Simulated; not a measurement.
## Ag(100) / 4 layers Al(100) / Ag(100): conductance against the length of the lead

A convergence study of Ag(100) / 4 layers Al(100) / Ag(100) over the length of the lead.

Method: plane-wave DFT, PBE, PAW files; ballistic transport by layer matching (Landauer), zero bias.

## Step 1: Set-up

The cell holds 10 atoms: 6 Ag and 4 Al. Cell: a = 2.889 Å, b = 2.889 Å, c = 20.204 Å, α = 90.0°, β = 90.0°, γ = 90.0°. It derives from Ag and Al. Regions: lead, 6 atoms (6 Ag); films, 4 atoms (4 Al). The structure is stacked along c, and the current runs across the ab planes.

## Step 2: Rung 2

This rung of a ladder sets the length of the lead to 6 layers, coarser than advised. Energies from -0.27 to 0.27 eV in steps of 0.036 eV cover the slope of the Fermi function at 300 K, so the program can form a conductance.

input.yaml reads:

```yaml
crystal:
  lattice:
    - [2.8893797293, 0.0, 0.0]
    - [0.0, 2.8893797293, 0.0]
    - [0.0, 0.0, 20.2037593592]
  atoms:
    - { symbol: Ag, position: [0.0, 0.0, 0.0505623722] }
    - { symbol: Ag, position: [0.5, 0.5, 0.1516871165] }
    - { symbol: Ag, position: [0.0, 0.0, 0.2528118609] }
    - { symbol: Al, position: [0.5, 0.5, 0.3525306748] }
    - { symbol: Al, position: [0.0, 0.0, 0.4508435583] }
    - { symbol: Al, position: [0.5, 0.5, 0.5491564417] }
    - { symbol: Al, position: [0.0, 0.0, 0.6474693252] }
    - { symbol: Ag, position: [0.5, 0.5, 0.7471881391] }
    - { symbol: Ag, position: [0.0, 0.0, 0.8483128835] }
    - { symbol: Ag, position: [0.5, 0.5, 0.9494376278] }
kpoints:
  mp_grid: { grid: [11, 11, 2] }
hamiltonian:
  xc: pbe
scf:
  occupations: { method: fermi_dirac, width: 0.1 }
output:
  transmission:
    leads: [[0, 1]]
    kmesh: [16, 16]
    e_range: [-0.27, 0.27]
    de: 0.036
```

The run is started by

```sh
$ dft run input.yaml --threads 4 --pin off --max-ram 8192MiB --backend cpu --events-out ev --progress --plain --runs-dir out
```

Numbers of over 12 decimals in the logs are rounded to 6 here.

What it wrote:

```text
Engine: dft, aarch64-unknown-linux-gnu
Pseudopotentials: kind: paw
Pseudopotential: Ag, paw, valence charge 19, recommended cutoff 420 eV (normal), Ag.paw
Pseudopotential: Al, paw, valence charge 3, recommended cutoff 420 eV (normal), Al.paw
Functional definition: PBE
  parameter kappa = 0.804
  parameter beta = 0.066725
  exchange = pbe_x(kappa = kappa, mu = beta*pi^2/3)
  correlation = pbe_c(beta = beta)
Crystal: 10 atoms, lattice volume = 168.671 Å³
Basis set: ecut = 420 eV, 3271 PW (Γ)
Bands: 76, of which v1, the nominal top of the filled ones, is band 63 counted from 1 (62 counted from 0)
Symmetry: 16 space group operations
Space group: P4/nmm (ITA 129), of the structure as read, at distance tolerance 5.5e-5 Å
k-points: 42 of 242
Non-local potential: Ag, projectors of the file, l = 0: 3, l = 1: 2, l = 2: 2, l = 3: 1
Non-local potential: Al, projectors of the file, l = 0: 2, l = 1: 2, l = 2: 1
PAW form: soft (Blöchl's): semilocal exchange-correlation on the pseudo side does not see the compensation charge
PAW one-centre angular grid: Ag, 590 points (default); XC on 64 Gauss nodes
PAW one-centre angular grid: Al, 110 points (default); XC on 64 Gauss nodes
Initial density: superposition of atomic densities (neutral atoms: chi_scale 0, normalization atom), corrected by the library's trained network
Initial wavefunctions: pseudopotential atomic-orbital guess
Functional: x = pbe(κ = 0.804, μ = 0.219515), c = pbe(β = 0.066725)
SCF iter   1: F=—  HF=-47693.426632 eV  |F-HF|=—  |Δ(HF+E_count)|=         —  Δρ=1.69e-3  dr2=1.30e-1  ethr=1.77e-3  ⟨swp⟩=5.8  Hψ=11160  notcnv=0  defer=48
preconditioner: auto → Kerker (q_TF=auto, 2.599 Å⁻¹)  [metal: Δε(μ)=0.006 eV  Ē_g=8.358 eV  σ=0.100 eV  W_gap=0.01  n_scr=52 (ndim 8)  ℏωp=25.3 eV  f_vac=0.000  D(μ)=3.68/eV (n_scr^D=12)]
SCF iter   2: F=—  HF=-47693.427320 eV  |F-HF|=—  |Δ(HF+E_count)|=   6.88e-4  Δρ=1.08e-3  dr2=7.50e-2  ethr=1.04e-4  ⟨swp⟩=1.0  Hψ=3697  notcnv=0  defer=64
SCF iter   3: F=—  HF=-47693.425431 eV  |F-HF|=—  |Δ(HF+E_count)|=   1.89e-3  Δρ=2.90e-4  dr2=1.06e-3  ethr=5.95e-5  ⟨swp⟩=1.0  Hψ=3070  notcnv=0  defer=64
SCF iter   4: F=—  HF=-47693.425403 eV  |F-HF|=—  |Δ(HF+E_count)|=   2.77e-5  Δρ=1.43e-4  dr2=1.54e-4  ethr=8.38e-7  ⟨swp⟩=1.0  Hψ=3070  notcnv=0  defer=64
SCF iter   5: F=—  HF=-47693.425393 eV  |F-HF|=—  |Δ(HF+E_count)|=   9.74e-6  Δρ=5.44e-5  dr2=8.39e-5  ethr=1.22e-7  ⟨swp⟩=1.4  Hψ=3130  notcnv=0  defer=64
SCF iter   6: F=—  HF=-47693.425343 eV  |F-HF|=—  |Δ(HF+E_count)|=   4.98e-5  Δρ=2.00e-5  dr2=4.18e-6  ethr=6.66e-8  ⟨swp⟩=1.0  Hψ=3070  notcnv=0  defer=64
SCF iter   7: F=—  HF=-47693.425343 eV  |F-HF|=—  |Δ(HF+E_count)|=   3.87e-7  Δρ=1.12e-5  dr2=7.72e-7  ethr=3.31e-9  ⟨swp⟩=2.5  Hψ=4699  notcnv=0  defer=64
SCF iter   8: F=-47693.425343 eV  HF=-47693.425343 eV  |F-HF|=4.12e-8  |Δ(HF+E_count)|=   6.02e-8  Δρ=4.00e-6  dr2=5.15e-8  ethr=7.94e-11  ⟨swp⟩=6.4  Hψ=10318  notcnv=0
SCF 1 converged in 8 iterations: F = -47693.425343 eV  dr2 = 5.15e-8
  greatest PAW one-centre occupation: 1.000 electrons in one spin orbital (limit 2), on the Ag atom at site 7 (counted from 0), in its partial waves of l = 0
transmission: 123 of 1170 steps passed
transmission: 234 of 1170 steps passed
[...]
transmission: 1170 of 1170 steps passed
SCF converged after 8 iterations
Free energy (F): -47693.425343 eV
Harris-Foulkes:  -47693.425343 eV  (|F-HF|=4.12e-8)
Internal energy: -47693.303712 eV  (E = F + TS)
E sigma→0 (E₀):  -47693.364528 eV
Entropy (-TS):   -0.121631 eV (-12.163 meV/atom)
Fermi energy:    13.784407 eV
--- Per-component energies (eV) ---
  E_band       = -1728.589970
  E_kinetic    = 3254.636384
  E_local      = -66541.957777  (includes V_loc(G=0)·N_el)
  E_nonlocal   = 518.774551
  E_hartree    = 32523.494124
  E_xc         = -1269.445071
  E_vxc        = -1527.132144  (∫ρ·V_xc dr)
  E_paw        = -25279.071143  (= ΣΔE_a)
  E_vpaw       = -2479.895168  (= ΣTr[D̂ρ^β])
  E_aug_tail   = 0.001946  (compensation charges beyond the density's cutoff)
  E_ewald      = 9100.263274
  E_smearing   = -0.121631  (= −TS)
  E_closure    = 0.000000  (closes the sum)
  Σ components = -47693.425343   (vs F -47693.425343, Δ=0.00e0)
--- Band table (eV; the first three rows and the last of 42) ---
  k-point 0: bands = [... 59 lower, 10.7693, 10.7693, 11.2384, 11.6594, 14.1268, 15.5072, 19.1454, 19.1678, ... 9 higher]
  k-point 1: bands = [... 59 lower, 10.6431, 10.7693, 10.7693, 12.4896, 13.5125, 15.9229, 18.7004, 19.1678, ... 9 higher]
  k-point 2: bands = [... 59 lower, 10.6279, 10.7796, 11.5455, 12.0718, 14.5307, 15.6770, 16.9278, 18.0632, ... 9 higher]
  k-point 41: bands = [... 59 lower, 13.2840, 13.4927, 13.8940, 14.1817, 14.4982, 14.8814, 15.4338, 15.8011, ... 9 higher]
--- Transmission ---
  basis      : 69 plane waves across, 26 finite elements along
  points     : 45, standing for a mesh of 16 x 16
  filling    : by the input's occupations and mesh, since the crystals that have channels conduct as metals do. If one of these is a semiconductor, that mesh has misplaced its level
  energies   : 16 from -0.270000 to 0.270000 eV about the Fermi level, 0.036000 eV apart; the leads are filled to 0.000000 eV, and channels, transmission and decay are at 0.018000 eV
  crystal 0  : Ag1, at the sites [0, 1], period 2.0431 Å, over 12.26 Å; its Hamiltonian steps by up to 30.3 meV: too much for a lead, lay more layers or, if its atoms are ordered, name the step of that order
    offset         : up to 0.0000 Å between an atom of the period and one for which it stands
    filled         : 90.0 meV over the level at which it is neutral
    channels       : 9.257812e-1 a spin
    conductance    : 8.5938e14 S/m² at 300 K; may be off by some 0.0 % by where its bands' edges are placed, 8.6 % from the k-mesh, 0.1 % from the distance to neutral
    slowest decay  : 0.1315 /Å at (0.5000, 0.2500)
  junction   : crystal 0 to crystal 0, 0.70 to 18.86 Å
    transmission   : 5.326756e-1 a spin
    conductance    : 4.9352e14 S/m² at 300 K (4.3529e14 on every other point, 4.9525e14 on every other energy)
    error estimate : 0.3 % from the energy spacing and 0.0 % from band edges of the leads and from resonances (wavevectors taken as independent; lower de), 13.1 % from the k-mesh, 6.5 % from the steps of its leads' Hamiltonians or their offsets (lay more layers), 2.9 % from the distance to neutral
    resistance     : 8.6257e-4 Ω µm² beyond half of each lead's own
```

Wall time 26 s (4 threads of Arm Neoverse V1, shared host); peak memory 0.74 GiB.

The run finished; it serves as a test, and its numbers are not taken as the result.

## Step 3: Rung 3

This rung of a ladder sets the length of the lead to 8 layers.

System of this step: Ag(100) / 4 layers Al(100) / Ag(100). The cell holds 12 atoms: 8 Ag and 4 Al. Cell: a = 2.889 Å, b = 2.889 Å, c = 24.290 Å, α = 90.0°, β = 90.0°, γ = 90.0°. It derives from Ag and Al. Regions: lead, 8 atoms (8 Ag); films, 4 atoms (4 Al). The structure is stacked along c, and the current runs across the ab planes.

input.yaml reads:

```yaml
crystal:
  lattice:
    - [2.8893797293, 0.0, 0.0]
    - [0.0, 2.8893797293, 0.0]
    - [0.0, 0.0, 24.2899593592]
  atoms:
    - { symbol: Ag, position: [0.0, 0.0, 0.0420564722] }
    - { symbol: Ag, position: [0.5, 0.5, 0.1261694165] }
    - { symbol: Ag, position: [0.0, 0.0, 0.2102823609] }
    - { symbol: Ag, position: [0.5, 0.5, 0.2943953052] }
    - { symbol: Al, position: [0.0, 0.0, 0.3773388331] }
    - { symbol: Al, position: [0.5, 0.5, 0.4591129444] }
    - { symbol: Al, position: [0.0, 0.0, 0.5408870556] }
    - { symbol: Al, position: [0.5, 0.5, 0.6226611669] }
    - { symbol: Ag, position: [0.0, 0.0, 0.7056046948] }
    - { symbol: Ag, position: [0.5, 0.5, 0.7897176391] }
    - { symbol: Ag, position: [0.0, 0.0, 0.8738305835] }
    - { symbol: Ag, position: [0.5, 0.5, 0.9579435278] }
kpoints:
  mp_grid: { grid: [11, 11, 1] }
hamiltonian:
  xc: pbe
scf:
  occupations: { method: fermi_dirac, width: 0.1 }
output:
  transmission:
    leads: [[0, 1]]
    kmesh: [16, 16]
    e_range: [-0.27, 0.27]
    de: 0.036
```

What it wrote:

```text
[...]
Crystal: 12 atoms, lattice volume = 202.785 Å³
Basis set: ecut = 420 eV, 3917 PW (Γ)
Bands: 99, of which v1, the nominal top of the filled ones, is band 82 counted from 1 (81 counted from 0)
Symmetry: 16 space group operations
[...]
k-points: 21 of 121
[...]
SCF iter   1: F=—  HF=-62874.547147 eV  |F-HF|=—  |Δ(HF+E_count)|=         —  Δρ=1.78e-3  dr2=2.84e-1  ethr=1.77e-3  ⟨swp⟩=5.5  Hψ=7322  notcnv=0  defer=66
[...]
SCF iter   9: F=-62874.543008 eV  HF=-62874.543008 eV  |F-HF|=9.49e-9  |Δ(HF+E_count)|=   1.41e-8  Δρ=1.09e-6  dr2=1.13e-8  ethr=6.10e-11  ⟨swp⟩=7.9  Hψ=6230  notcnv=0
SCF 1 converged in 9 iterations: F = -62874.543008 eV  dr2 = 1.13e-8
[...]
transmission: 143 of 1395 steps passed
transmission: 279 of 1395 steps passed
[...]
transmission: 1395 of 1395 steps passed
SCF converged after 9 iterations
Free energy (F): -62874.543008 eV
[...]
Internal energy: -62874.419534 eV  (E = F + TS)
E sigma→0 (E₀):  -62874.481271 eV
Entropy (-TS):   -0.123474 eV (-10.289 meV/atom)
Fermi energy:    14.404155 eV
[...]
--- Band table (eV; the first three rows and the last of 21) ---
  k-point 0: bands = [... 78 lower, 11.2865, 11.4606, 11.4606, 12.5549, 13.1903, 15.1154, 16.2427, 19.6360, ... 13 higher]
  k-point 1: bands = [... 78 lower, 11.2349, 11.3197, 11.4571, 12.9143, 13.5765, 15.5330, 16.4309, 17.5468, ... 13 higher]
  k-point 2: bands = [... 78 lower, 11.4138, 11.7051, 11.8636, 13.6869, 14.3486, 15.1121, 16.2893, 16.5245, ... 13 higher]
  k-point 20: bands = [... 78 lower, 14.1096, 14.5038, 14.7546, 15.2528, 15.5942, 15.6625, 16.2956, 16.4412, ... 13 higher]
--- Transmission ---
  basis      : 69 plane waves across, 31 finite elements along
  points     : 45, standing for a mesh of 16 x 16
[...]
filled         : 94.9 meV over the level at which it is neutral
    channels       : 9.257812e-1 a spin
[...]
slowest decay  : 0.1279 /Å at (0.5000, 0.2500)
  junction   : crystal 0 to crystal 0, 0.70 to 22.94 Å
    transmission   : 5.321593e-1 a spin
[...]
resistance     : 8.6672e-4 Ω µm² beyond half of each lead's own
```

It took 28 s on 4 threads; peak memory 0.81 GiB.

Numbers from this step:

- free energy: -62874.5430 eV
- energy at zero smearing: -62874.4813 eV
- Fermi energy: 14.40 eV
- cell area: 8.349 Å²
- step of the lead's potential: 10.5 meV
- ballistic conductance of the lead: 8.59e14 S/m²
- estimated errors of the lead's conductance: 0, 8.6, 0.1 % (band edges, k-mesh, distance from neutral)
- lead conductance per cell: 0.9260 G₀
- conductance of the junction: 4.93e14 S/m²
- junction conductance per cell: 0.5307 G₀
- estimated errors of the junction's conductance: 0.3, 0, 13.1, 2.2, 3 % (energy step, band edges, k-mesh, leads' steps, distance from neutral)
- area resistance that the stack adds (contact term taken off, spin by spin): 0.8667 fΩ m²

Per spin. Transmission, zone mean against energy, zero at the Fermi level:

```csv
energy (eV),"transmission, zone mean"
-0.270,0.543
-0.234,0.542
-0.198,0.543
-0.162,0.554
-0.126,0.552
-0.090,0.551
-0.054,0.537
-0.018,0.526
0.018,0.532
0.054,0.531
0.090,0.512
0.126,0.500
0.162,0.509
0.198,0.510
0.234,0.527
0.270,0.538
```

The lead's potential steps by 10 meV from period to period, small in itself. The program estimates the junction's conductance to 13 % from the k-mesh, 3 % from the leads' distance from neutral and 2.2 % from their steps.

## Step 4: Rung 4

This rung of a ladder sets the length of the lead to 12 layers.

System of this step: Ag(100) / 4 layers Al(100) / Ag(100). The cell holds 16 atoms: 12 Ag and 4 Al. Its edges and angles: a = 2.889 Å, b = 2.889 Å, c = 32.462 Å, α = 90.0°, β = 90.0°, γ = 90.0°. It derives from Ag and Al. Regions: lead, 12 atoms (12 Ag); films, 4 atoms (4 Al). The structure is stacked along c, and the current runs across the ab planes.

input.yaml reads:

```yaml
crystal:
  lattice:
    - [2.8893797293, 0.0, 0.0]
    - [0.0, 2.8893797293, 0.0]
    - [0.0, 0.0, 32.4623593592]
  atoms:
    - { symbol: Ag, position: [0.0, 0.0, 0.031468754] }
    - { symbol: Ag, position: [0.5, 0.5, 0.0944062619] }
    - { symbol: Ag, position: [0.0, 0.0, 0.1573437699] }
    - { symbol: Ag, position: [0.5, 0.5, 0.2202812778] }
    - { symbol: Ag, position: [0.0, 0.0, 0.2832187857] }
    - { symbol: Ag, position: [0.5, 0.5, 0.3461562937] }
    - { symbol: Al, position: [0.0, 0.0, 0.4082187857] }
    - { symbol: Al, position: [0.5, 0.5, 0.4694062619] }
    - { symbol: Al, position: [0.0, 0.0, 0.5305937381] }
    - { symbol: Al, position: [0.5, 0.5, 0.5917812143] }
    - { symbol: Ag, position: [0.0, 0.0, 0.6538437063] }
    - { symbol: Ag, position: [0.5, 0.5, 0.7167812143] }
    - { symbol: Ag, position: [0.0, 0.0, 0.7797187222] }
    - { symbol: Ag, position: [0.5, 0.5, 0.8426562301] }
    - { symbol: Ag, position: [0.0, 0.0, 0.9055937381] }
    - { symbol: Ag, position: [0.5, 0.5, 0.968531246] }
kpoints:
  mp_grid: { grid: [11, 11, 1] }
hamiltonian:
  xc: pbe
scf:
  occupations: { method: fermi_dirac, width: 0.1 }
output:
  transmission:
    leads: [[0, 1]]
    kmesh: [16, 16]
    e_range: [-0.27, 0.27]
    de: 0.036
```

What it wrote:

```text
[...]
Crystal: 16 atoms, lattice volume = 271.013 Å³
Basis set: ecut = 420 eV, 5273 PW (Γ)
Bands: 144, of which v1, the nominal top of the filled ones, is band 120 counted from 1 (119 counted from 0)
Symmetry: 16 space group operations
[...]
k-points: 21 of 121
[...]
--- Transmission ---
  basis      : 69 plane waves across, 41 finite elements along
  points     : 45, standing for a mesh of 16 x 16
[...]
filled         : 63.9 meV over the level at which it is neutral
    channels       : 9.257812e-1 a spin
[...]
slowest decay  : 0.1458 /Å at (0.5000, 0.2500)
  junction   : crystal 0 to crystal 0, 0.70 to 31.12 Å
    transmission   : 5.304872e-1 a spin
[...]
resistance     : 8.6068e-4 Ω µm² beyond half of each lead's own
[key lines of the parts left out:]
SCF converged after 9 iterations
Free energy (F): -93236.715146 eV
Fermi energy:    15.149772 eV
```

Elapsed: 37 s, on 4 threads; peak memory 1.2 GiB; 2.4 min of CPU time.

This step gave:

* free energy: -93236.7151 eV
* energy at zero smearing: -93236.6262 eV
* Fermi energy: 15.15 eV
* step of the lead's potential: 6 meV
* estimated errors of the lead's conductance: 0, 8.7, 0.1 % (band edges, k-mesh, distance from neutral)
* lead conductance per cell: 0.9258 G₀
* conductance of the junction: 4.94e14 S/m²
* junction conductance per cell: 0.5322 G₀
* estimated errors of the junction's conductance: 0.5, 0, 13, 1.3, 2.1 % (energy step, band edges, k-mesh, leads' steps, distance from neutral)
* area resistance that the stack adds (contact term taken off, spin by spin): 0.8607 fΩ m²

[end of part 1 of 2]

[Logs are printed without paths, hosts, clocks, repeated set-up lines and the standing remarks that a program may print on its own settings, such as how far it seeks lower states.]

[Hosts, paths, dates, database ids (printed as entryN), source tags and the programs' standing remarks are cut or masked in the printed files.]
